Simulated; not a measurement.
# Straining SnO2 (Pbcn): density functionals against G0W0, part 2 of 5

Aim: how the gap of SnO2 (Pbcn) follows strain, by a semilocal functional, a hybrid and G0W0.

A semilocal functional, HSE06 and G0W0, plane waves, PAW. Known limits of the many-body steps: not at the basis limit; mesh may overstate the screening; no spin-orbit coupling; coarse k mesh.

So far. Step 3 (Unstrained: LDA): The gap is indirect, with the least direct gap 0.03 eV higher. The pressure of -5 GPa says that this functional would shrink the cell; it is kept. Step 4 (Unstrained: G0W0): The gap on the mesh goes from 1.25 eV to 2.69 eV, a correction of +1.44 eV. Between the two edge states, bare exchange in place of the xc potential would open the gap by 10.23 eV, and correlation takes back 8.79 eV.

## (5) Unstrained: HSE06

The screened hybrid is the usual rung above semilocal functionals: a quarter of exact exchange, cut off beyond a few ångström.

This step: DFT, HSE06, plane waves, PAW; PAW set soft_1.

Contents of input.yaml:

```yaml
crystal:
  lattice:
    - [4.73514617, 0.0, 0.0]
    - [0.0, 5.75091223, 0.0]
    - [0.0, 0.0, 5.24711425]
  atoms:
    - { symbol: Sn, position: [0.5, 0.6652672226, 0.75] }
    - { symbol: Sn, position: [0.0, 0.8347327774, 0.25] }
    - { symbol: Sn, position: [0.5, 0.3347327774, 0.25] }
    - { symbol: Sn, position: [0.0, 0.1652672226, 0.75] }
    - { symbol: O, position: [0.7290539279, 0.6074963148, 0.078738322] }
    - { symbol: O, position: [0.2290539279, 0.8925036852, 0.921261678] }
    - { symbol: O, position: [0.7709460721, 0.8925036852, 0.578738322] }
    - { symbol: O, position: [0.2709460721, 0.6074963148, 0.421261678] }
    - { symbol: O, position: [0.7290539279, 0.3925036852, 0.578738322] }
    - { symbol: O, position: [0.2290539279, 0.1074963148, 0.421261678] }
    - { symbol: O, position: [0.7709460721, 0.1074963148, 0.078738322] }
    - { symbol: O, position: [0.2709460721, 0.3925036852, 0.921261678] }
kpoints:
  mp_grid: { grid: [4, 2, 4] }
  band_path:
    path:
      - [0.0, 0.0, 0.0]
      - [0.5, 0.0, 0.0]
      - [0.5, 0.5, 0.0]
      - [0.0, 0.5, 0.0]
      - [0.0, 0.0, 0.5]
      - [0.5, 0.0, 0.5]
      - [0.5, 0.5, 0.5]
      - [0.0, 0.5, 0.5]
      - [0.4, 0.0, 0.0]
    npoints: 1
hamiltonian:
  xc: hse06
  pseudopotentials: { kind: paw, paw: { folder: soft_1 } }
scf:
  occupations: { method: fixed }
  n_extra_bands: 8
output:
  eigenvalues: true
  write_density: true
  write_potential: true
  elf: true
  volumetric_format: npy
```

The run is started by

```console
$ dft run input.yaml --threads 2 --pin off --max-ram 92160MiB --backend cuda --events-out ev --progress --plain --runs-dir out --devices 1 --max-vram 13GiB
```

Numbers of over 12 decimals in the logs are rounded to 6 here.

Log:

```text
[...]
GPUs: using 1 of 1 available (devices: 1).
[...]
davidson cushion auto → on  (no smearing: the cushion is to keep the highest requested band from converging to the state above it; pin scf.eigensolver.cushion to override)
[...]
GPU FFT provider: cuFFT
GPU libraries: cuBLAS 13.8.2, cuFFT 12.4.0, cuSOLVER 12.3.4
Crystal: 12 atoms, lattice volume = 142.886 Å³
Basis set: ecut = 420 eV, 2809 PW (Γ)
Bands: 60, of which v1, the nominal top of the filled ones, is band 52 counted from 1 (51 counted from 0)
Symmetry: 8 space group operations
[...]
k-points: 18 of 32
[...]
GPU buffer pool allocated for 46080 grid points (all kernels)
[...]
SCF iter   1: F=—  HF=-28637.393471 eV  |F-HF|=—  |Δ(HF+E_count)|=         —  Δρ=8.05e-2  dr2=7.16e0  ethr=1.00e-1  ⟨swp⟩=4.0  Hψ=3308  notcnv=0
[...]
hybrid SCF converged: 2 outer / 8 inner (+6 warm-up), last move |dexx| = 1.05e-5 eV, tail = 3.92e-7 eV
Stability not checked: this state was not tested for a lower state beside it, because the functional holds exact exchange (a hybrid, or Hartree-Fock), whose exchange loop this test does not read (fock_operator; see scf.lower_state_search)
Free energy (F): -28651.140318 eV
Frozen-core exchange: fock
[...]
Internal energy: -28651.140318 eV  (E = F + TS)
E sigma→0 (E₀):  -28651.140318 eV
Fermi energy:    7.953822 eV
[...]
--- Band table (eV; the first three rows and the last of 18) ---
  k-point 0: bands = [... 48 lower, 7.5577, 7.8340, 7.8732, 7.9538, 11.0462, 16.2162, 16.3313, 16.6680, ... 4 higher]
  k-point 1: bands = [... 48 lower, 7.4650, 7.8421, 7.8512, 7.8612, 12.2904, 15.8359, 16.1823, 16.7357, ... 4 higher]
  k-point 2: bands = [... 48 lower, 7.7272, 7.7272, 7.8406, 7.8406, 14.3037, 14.3037, 16.2111, 16.2111, ... 4 higher]
  k-point 17: bands = [... 48 lower, 7.5589, 7.5589, 7.5589, 7.5589, 15.3937, 15.3937, 15.3937, 15.3937, ... 4 higher]
```

Run time: 48 s. Hardware: 1 × NVIDIA H100 80GB HBM3 (shared by 6 runs) with 2 threads of AMD EPYC 7R13 (Zen 3), shared host; peak memory 1.6 GiB.

Numbers from this step:

| Quantity | Value |
| --- | --- |
| gap | 3.092 eV |
| valence top at | Γ |
| conduction bottom at | Γ |
| least direct gap | 3.092 eV |
| exact-exchange fraction | 0.25 |

The gap stands +1.86 eV against LDA, and the valence top moves to Γ.

## (6) Hydrostatic -2.0 %: relaxing the ions

This step: DFT, LDA, plane waves, PAW; PAW set soft_1.

The cell differs from the one that the last finished run ended in (a 4.735 → 4.640 Å, b 5.751 → 5.636 Å, c 5.247 → 5.142 Å).

input.yaml: that of step 5 with these lines changed.

```diff
@@ -2,5 +2,5 @@
   lattice:
-    - [4.73514617, 0.0, 0.0]
-    - [0.0, 5.75091223, 0.0]
-    - [0.0, 0.0, 5.24711425]
+    - [4.6404432466, 0.0, 0.0]
+    - [0.0, 5.6358939854, 0.0]
+    - [0.0, 0.0, 5.142171965]
   atoms:
@@ -19,23 +19,11 @@
 kpoints:
-  mp_grid: { grid: [4, 2, 4] }
-  band_path:
-    path:
-      - [0.0, 0.0, 0.0]
-      - [0.5, 0.0, 0.0]
-      - [0.5, 0.5, 0.0]
-      - [0.0, 0.5, 0.0]
-      - [0.0, 0.0, 0.5]
-      - [0.5, 0.0, 0.5]
-      - [0.5, 0.5, 0.5]
-      - [0.0, 0.5, 0.5]
-      - [0.4, 0.0, 0.0]
-    npoints: 1
+  mp_grid: { grid: [4, 4, 4] }
 hamiltonian:
-  xc: hse06
-  pseudopotentials: { kind: paw, paw: { folder: soft_1 } }
+  xc: lda
+  pseudopotentials: { kind: paw, paw: { folder: soft_1 }, xc_functional: pbe }
 scf:
-  occupations: { method: fixed }
-  n_extra_bands: 8
+  occupations: { method: fermi_dirac, width: 0.02 }
+relax:
+  f_tol: 0.01
 output:
-  eigenvalues: true
   write_density: true
```

Log:

```text
GPUs: using 1 of 1 available (devices: 1).
[...]
GPU FFT provider: cuFFT
GPU libraries: cuBLAS 13.8.2, cuFFT 12.4.0, cuSOLVER 12.3.4
Crystal: 12 atoms, lattice volume = 134.483 Å³
Basis set: ecut = 420 eV, 2629 PW (Γ)
Bands: 64, of which v1, the nominal top of the filled ones, is band 52 counted from 1 (51 counted from 0)
Symmetry: 8 space group operations
[...]
k-points: 27 of 64
[...]
- { symbol: Sn, position: [0, 0.169300, 0.75] }
    - { symbol: O, position: [0.733946, 0.601706, 0.076207] }
    - { symbol: O, position: [0.233946, 0.898294, 0.923793] }
    - { symbol: O, position: [0.766054, 0.898294, 0.576207] }
    - { symbol: O, position: [0.266054, 0.601706, 0.423793] }
    - { symbol: O, position: [0.733946, 0.398294, 0.576207] }
    - { symbol: O, position: [0.233946, 0.101706, 0.423793] }
    - { symbol: O, position: [0.766054, 0.101706, 0.076207] }
    - { symbol: O, position: [0.266054, 0.398294, 0.923793] }
[key lines of the parts left out:]
SCF converged after 5 iterations
Free energy (F): -27960.831310 eV
Fermi energy:    10.811789 eV
```

Wall time 9.8 s (1 × NVIDIA H100 80GB HBM3 (shared by 6 runs) with 2 threads); peak memory 1 GiB.

The steps of the relaxation:

```tsv
step	energy less that of the first step (eV)	largest force component (eV/Å)
1	0.0000	0.2040
2	-0.0308	0.1068
3	-0.0351	0.0299
4	-0.0354	0.0092
```

Forces are held to the 8 operations that the run works with; a distortion that breaks them can't arise in this run.

The atoms that moved most (Å):

```tsv
atom	dx	dy	dz	length
O12	-0.023	0.033	0.013	0.042
O6	0.023	0.033	0.013	0.042
O9	0.023	0.033	-0.013	0.042
O7	-0.023	0.033	-0.013	0.042
O11	-0.023	-0.033	-0.013	0.042
O10	0.023	-0.033	0.013	0.042
O5	0.023	-0.033	-0.013	0.042
O8	-0.023	-0.033	0.013	0.042
```

## (7) Hydrostatic -2.0 %: LDA

Contents of input.yaml:

```yaml
crystal:
  lattice:
    - [4.6404432466, 0.0, 0.0]
    - [0.0, 5.6358939854, 0.0]
    - [0.0, 0.0, 5.142171965]
  atoms:
    - { symbol: Sn, position: [0.5, 0.6693002647, 0.75] }
    - { symbol: Sn, position: [0.0, 0.8306997353, 0.25] }
    - { symbol: Sn, position: [0.5, 0.3306997353, 0.25] }
    - { symbol: Sn, position: [0.0, 0.1693002647, 0.75] }
    - { symbol: O, position: [0.7339462318, 0.6017057905, 0.0762074223] }
    - { symbol: O, position: [0.2339462318, 0.8982942095, 0.9237925777] }
    - { symbol: O, position: [0.7660537682, 0.8982942095, 0.5762074223] }
    - { symbol: O, position: [0.2660537682, 0.6017057905, 0.4237925777] }
    - { symbol: O, position: [0.7339462318, 0.3982942095, 0.5762074223] }
    - { symbol: O, position: [0.2339462318, 0.1017057905, 0.4237925777] }
    - { symbol: O, position: [0.7660537682, 0.1017057905, 0.0762074223] }
    - { symbol: O, position: [0.2660537682, 0.3982942095, 0.9237925777] }
kpoints:
  mp_grid: { grid: [6, 4, 4] }
  band_path:
    path:
      - [0.0, 0.0, 0.0]
      - [0.5, 0.0, 0.0]
      - [0.5, 0.5, 0.0]
      - [0.0, 0.5, 0.0]
      - [0.0, 0.0, 0.5]
      - [0.5, 0.0, 0.5]
      - [0.5, 0.5, 0.5]
      - [0.0, 0.5, 0.5]
      - [0.4, 0.0, 0.0]
    npoints: 1
hamiltonian:
  xc: lda
  pseudopotentials: { kind: paw, paw: { folder: soft_1 }, xc_functional: pbe }
scf:
  occupations: { method: fermi_dirac, width: 0.02 }
  n_extra_bands: 8
output:
  eigenvalues: true
  forces: true
  stress: true
  write_density: true
  write_potential: true
  elf: true
  volumetric_format: npy
```

Log:

```text
[...]
GPUs: using 1 of 1 available (devices: 1).
[...]
GPU FFT provider: cuFFT
GPU libraries: cuBLAS 13.8.2, cuFFT 12.4.0, cuSOLVER 12.3.4
Crystal: 12 atoms, lattice volume = 134.483 Å³
Basis set: ecut = 420 eV, 2629 PW (Γ)
Bands: 60, of which v1, the nominal top of the filled ones, is band 52 counted from 1 (51 counted from 0)
Symmetry: 8 space group operations
[...]
k-point 0: bands = [... 48 lower, 9.3041, 9.6214, 9.7365, 9.8618, 11.7503, 16.4515, 16.4971, 16.8175, ... 4 higher]
  k-point 1: bands = [... 48 lower, 9.2695, 9.6488, 9.7251, 9.7424, 12.9500, 16.0706, 16.4693, 16.7585, ... 4 higher]
  k-point 2: bands = [... 48 lower, 9.6003, 9.6003, 9.6764, 9.6764, 14.7576, 14.7576, 16.4138, 16.4138, ... 4 higher]
  k-point 35: bands = [... 48 lower, 9.4559, 9.4559, 9.4559, 9.4559, 15.7121, 15.7121, 15.7121, 15.7121, ... 4 higher]
[key lines of the parts left out:]
SCF converged after 8 iterations
Free energy (F): -27960.831936 eV
Fermi energy:    10.816874 eV
P = ⅓ Tr σ = 7.3262 GPa (73.262 kbar)
```

Run time: 11 s. Hardware: 1 × NVIDIA H100 80GB HBM3 (shared by 6 runs) with 2 threads; peak memory 1 GiB; 15 s of CPU time.

This step gave:

* pressure: 7.326 GPa
* gap: 1.888 eV
* valence top at: Γ
* conduction bottom at: Γ
* least direct gap: 1.888 eV

The gap is direct, at Γ. The pressure of 7 GPa says that this functional would expand the cell; it is kept.

## (8) Hydrostatic -2.0 %: G0W0

This step: G0W0 on LDA, plane waves, PAW; PAW set soft_1.

input.yaml, the sections that differ from step 7:

```yaml
kpoints:
  mp_grid: { grid: [4, 2, 2] }
scf:
  occupations: { method: fixed }
gw:
  n_empty_bands: 537
  ecut_chi: 140
  qp_bands: [v4, c4]
  qp_kpoints: band_edges
  screening: { model: contour_deformation }
# crystal, hamiltonian: as in step 7
# output: removed
```

Log:

```text
GPUs: using 1 of 1 available (devices: 1).
[...]
GPU FFT provider: cuFFT
GPU libraries: cuBLAS 13.8.2, cuFFT 12.4.0, cuSOLVER 12.3.4
Crystal: 12 atoms, lattice volume = 134.483 Å³
Basis set: ecut = 420 eV, 2629 PW (Γ)
Bands: 64, of which v1, the nominal top of the filled ones, is band 52 counted from 1 (51 counted from 0)
Symmetry: 8 space group operations
[...]
k-points: 12 of 16
[...]
0    56     16.8184    -8.8629    -4.7594   -14.6734  0.8218    17.8916    17.8695  root
[...]
11    53     15.7152   -14.4054    -4.6108   -20.4349  0.7959    17.1797    17.1338  root
    11    54     15.7152   -14.4054    -4.6108   -20.4349  0.7959    17.1797    17.1338  root
    11    55     15.7152   -14.4054    -4.6108   -20.4349  0.7959    17.1797    17.1338  root
    11    56     15.7152   -14.4054    -4.6108   -20.4349  0.7959    17.1797    17.1338  root
[key lines of the parts left out:]
SCF converged after 8 iterations
Free energy (F): -27960.753217 eV
Fermi energy:    9.870526 eV
```

The job ended after 35 s (1 × NVIDIA H100 80GB HBM3 (shared by 6 runs) with 2 threads; peak memory 1.9 GiB; 56 s of CPU time).

This step gave:

```yaml
bands_summed: 589
rpa_eps_infinity_on_this_mesh_eigenvalues: 4.852, 5.123, 5.126
plane_waves_in_the_screening_matrix: 515
g0w0_gap_on_the_mesh: 3.571 eV
k_of_the_valence_top: 0, 0, 0
k_of_the_conduction_bottom: 0, 0, 0
starting_gap_on_the_mesh: 1.881 eV
least_direct_g0w0_gap_on_the_computed_points: 3.571 eV
```

The gap on the mesh goes from 1.88 eV to 3.57 eV, a correction of +1.69 eV. Between the two edge states, bare exchange in place of the xc potential would open the gap by 10.49 eV, and correlation takes back 8.80 eV.

## (9) Hydrostatic -2.0 %: HSE06

This step: DFT, HSE06, plane waves, PAW; PAW set soft_1.

input.yaml: that of step 8 with these lines changed.

```diff
@@ -19,13 +19,26 @@
 kpoints:
-  mp_grid: { grid: [4, 2, 2] }
+  mp_grid: { grid: [4, 2, 4] }
+  band_path:
+    path:
+      - [0.0, 0.0, 0.0]
+      - [0.5, 0.0, 0.0]
+      - [0.5, 0.5, 0.0]
+      - [0.0, 0.5, 0.0]
+      - [0.0, 0.0, 0.5]
+      - [0.5, 0.0, 0.5]
+      - [0.5, 0.5, 0.5]
+      - [0.0, 0.5, 0.5]
+      - [0.4, 0.0, 0.0]
+    npoints: 1
 hamiltonian:
-  xc: lda
-  pseudopotentials: { kind: paw, paw: { folder: soft_1 }, xc_functional: pbe }
+  xc: hse06
+  pseudopotentials: { kind: paw, paw: { folder: soft_1 } }
 scf:
   occupations: { method: fixed }
-gw:
-  n_empty_bands: 537
-  ecut_chi: 140
-  qp_bands: [v4, c4]
-  qp_kpoints: band_edges
-  screening: { model: contour_deformation }
+  n_extra_bands: 8
+output:
+  eigenvalues: true
+  write_density: true
+  write_potential: true
+  elf: true
+  volumetric_format: npy
```

Log:

```text
[...]
GPUs: using 1 of 1 available (devices: 1).
[...]
GPU FFT provider: cuFFT
GPU libraries: cuBLAS 13.8.2, cuFFT 12.4.0, cuSOLVER 12.3.4
Crystal: 12 atoms, lattice volume = 134.483 Å³
Basis set: ecut = 420 eV, 2629 PW (Γ)
Bands: 60, of which v1, the nominal top of the filled ones, is band 52 counted from 1 (51 counted from 0)
Symmetry: 8 space group operations
[...]
k-points: 18 of 32
[...]
Fermi energy:    8.924065 eV
[...]
--- Band table (eV; the first three rows and the last of 18) ---
  k-point 0: bands = [... 48 lower, 8.5250, 8.7049, 8.8151, 8.9241, 12.6971, 17.8476, 17.8933, 17.9680, ... 4 higher]
  k-point 1: bands = [... 48 lower, 8.3811, 8.7581, 8.8068, 8.8177, 13.8950, 17.3960, 17.8518, 18.1497, ... 4 higher]
  k-point 2: bands = [... 48 lower, 8.6474, 8.6474, 8.7940, 8.7940, 15.8903, 15.8903, 17.7627, 17.7627, ... 4 higher]
  k-point 17: bands = [... 48 lower, 8.4614, 8.4614, 8.4614, 8.4614, 16.9975, 16.9975, 16.9975, 16.9975, ... 4 higher]
[key lines of the parts left out:]
Free energy (F): -28650.906126 eV
```

It took 37 s on 1 × NVIDIA H100 80GB HBM3 (shared by 6 runs) with 2 threads; peak memory 1.6 GiB; 57 s of CPU time.

Numbers from this step:

- gap: 3.773 eV
- valence top at: Γ
- conduction bottom at: Γ
- least direct gap: 3.773 eV

The gap stands +1.88 eV against LDA.

## (10) Hydrostatic +3.0 %: relaxing the ions

This step: DFT, LDA, plane waves, PAW; PAW set soft_1.

The cell differs from the one that the last finished run ended in (a 4.640 → 4.877 Å, b 5.636 → 5.923 Å, c 5.142 → 5.405 Å).

Contents of input.yaml:

```yaml
crystal:
  lattice:
    - [4.8772005551, 0.0, 0.0]
    - [0.0, 5.9234395969, 0.0]
    - [0.0, 0.0, 5.4045276775]
  atoms:
    - { symbol: Sn, position: [0.5, 0.6652672226, 0.75] }
    - { symbol: Sn, position: [0.0, 0.8347327774, 0.25] }
    - { symbol: Sn, position: [0.5, 0.3347327774, 0.25] }
    - { symbol: Sn, position: [0.0, 0.1652672226, 0.75] }
    - { symbol: O, position: [0.7290539279, 0.6074963148, 0.078738322] }
    - { symbol: O, position: [0.2290539279, 0.8925036852, 0.921261678] }
    - { symbol: O, position: [0.7709460721, 0.8925036852, 0.578738322] }
    - { symbol: O, position: [0.2709460721, 0.6074963148, 0.421261678] }
    - { symbol: O, position: [0.7290539279, 0.3925036852, 0.578738322] }
    - { symbol: O, position: [0.2290539279, 0.1074963148, 0.421261678] }
    - { symbol: O, position: [0.7709460721, 0.1074963148, 0.078738322] }
    - { symbol: O, position: [0.2709460721, 0.3925036852, 0.921261678] }
kpoints:
  mp_grid: { grid: [4, 4, 4] }
hamiltonian:
  xc: lda
  pseudopotentials: { kind: paw, paw: { folder: soft_1 }, xc_functional: pbe }
scf:
  occupations: { method: fermi_dirac, width: 0.02 }
relax:
  f_tol: 0.01
```

Log:

```text
GPUs: using 1 of 1 available (devices: 1).
[...]
GPU FFT provider: cuFFT
GPU libraries: cuBLAS 13.8.2, cuFFT 12.4.0, cuSOLVER 12.3.4
Crystal: 12 atoms, lattice volume = 156.136 Å³
Basis set: ecut = 420 eV, 3025 PW (Γ)
Bands: 64, of which v1, the nominal top of the filled ones, is band 52 counted from 1 (51 counted from 0)
Symmetry: 8 space group operations
[...]
k-points: 27 of 64
[...]
- { symbol: Sn, position: [0, 0.159523, 0.750000] }
    - { symbol: O, position: [0.722881, 0.614007, 0.080228] }
    - { symbol: O, position: [0.222881, 0.885993, 0.919772] }
    - { symbol: O, position: [0.777119, 0.885993, 0.580228] }
    - { symbol: O, position: [0.277119, 0.614007, 0.419772] }
    - { symbol: O, position: [0.722881, 0.385993, 0.580228] }
    - { symbol: O, position: [0.222881, 0.114007, 0.419772] }
    - { symbol: O, position: [0.777119, 0.114007, 0.080228] }
    - { symbol: O, position: [0.277119, 0.385993, 0.919772] }
[key lines of the parts left out:]
SCF converged after 5 iterations
Free energy (F): -27959.903767 eV
Fermi energy:    7.812131 eV
```

Elapsed: 8.4 s, on 1 × NVIDIA H100 80GB HBM3 (shared by 6 runs) with 2 threads; peak memory 0.96 GiB; 6.6 s of CPU time.

The steps of the relaxation:

```tsv
step	energy less that of the first step (eV)	largest force component (eV/Å)
1	0.0000	0.2198
2	-0.0453	0.1465
3	-0.0503	0.0596
4	-0.0509	0.0214
5	-0.0511	0.0046
```

Forces are held to the 8 operations that the run works with; a distortion that breaks them can't arise in this run.

The atoms that moved most (Å):

```tsv
atom	dx	dy	dz	length
O12	0.030	-0.039	-0.008	0.050
O8	0.030	0.039	-0.008	0.050
O5	-0.030	0.039	0.008	0.050
O10	-0.030	0.039	-0.008	0.050
O9	-0.030	-0.039	0.008	0.050
O11	0.030	0.039	0.008	0.050
O6	-0.030	-0.039	-0.008	0.050
O7	0.030	-0.039	0.008	0.050
```

The relaxed structure:

```cif
data_structure
_symmetry_space_group_name_H-M 'P 1'
_symmetry_Int_Tables_number 1
_cell_length_a 4.8772
_cell_length_b 5.9234
_cell_length_c 5.4045
_cell_angle_alpha 90.000
_cell_angle_beta 90.000
_cell_angle_gamma 90.000
_cell_volume 156.14
loop_
_atom_site_label
_atom_site_type_symbol
_atom_site_fract_x
_atom_site_fract_y
_atom_site_fract_z
_atom_site_occupancy
Sn1 Sn 0.50000 0.65952 0.75000 1
Sn2 Sn 0.00000 0.84048 0.25000 1
Sn3 Sn 0.50000 0.34048 0.25000 1
Sn4 Sn 0.00000 0.15952 0.75000 1
O5 O 0.72288 0.61401 0.08023 1
O6 O 0.22288 0.88599 0.91977 1
O7 O 0.77712 0.88599 0.58023 1
O8 O 0.27712 0.61401 0.41977 1
O9 O 0.72288 0.38599 0.58023 1
O10 O 0.22288 0.11401 0.41977 1
O11 O 0.77712 0.11401 0.08023 1
O12 O 0.27712 0.38599 0.91977 1
```

(Part 2 of 5 ends here.)

[Paths, hosts, dates, memory and timing lines, banners, echoed tables and standing remarks are left out of the program output.]

[Logs are printed without paths, hosts, clocks, repeated set-up lines and the standing remarks that a program may print on its own settings, such as how far it seeks lower states.]

[Runs of the session that timed out or met a known fault of the program may be left out.]

[Cells called generated may have been cut or substituted from an entry of the Crystallography Open Database or the Materials Project.]

[Hosts, paths, dates, database ids (printed as entryN), source tags and the programs' standing remarks are cut or masked in the printed files.]
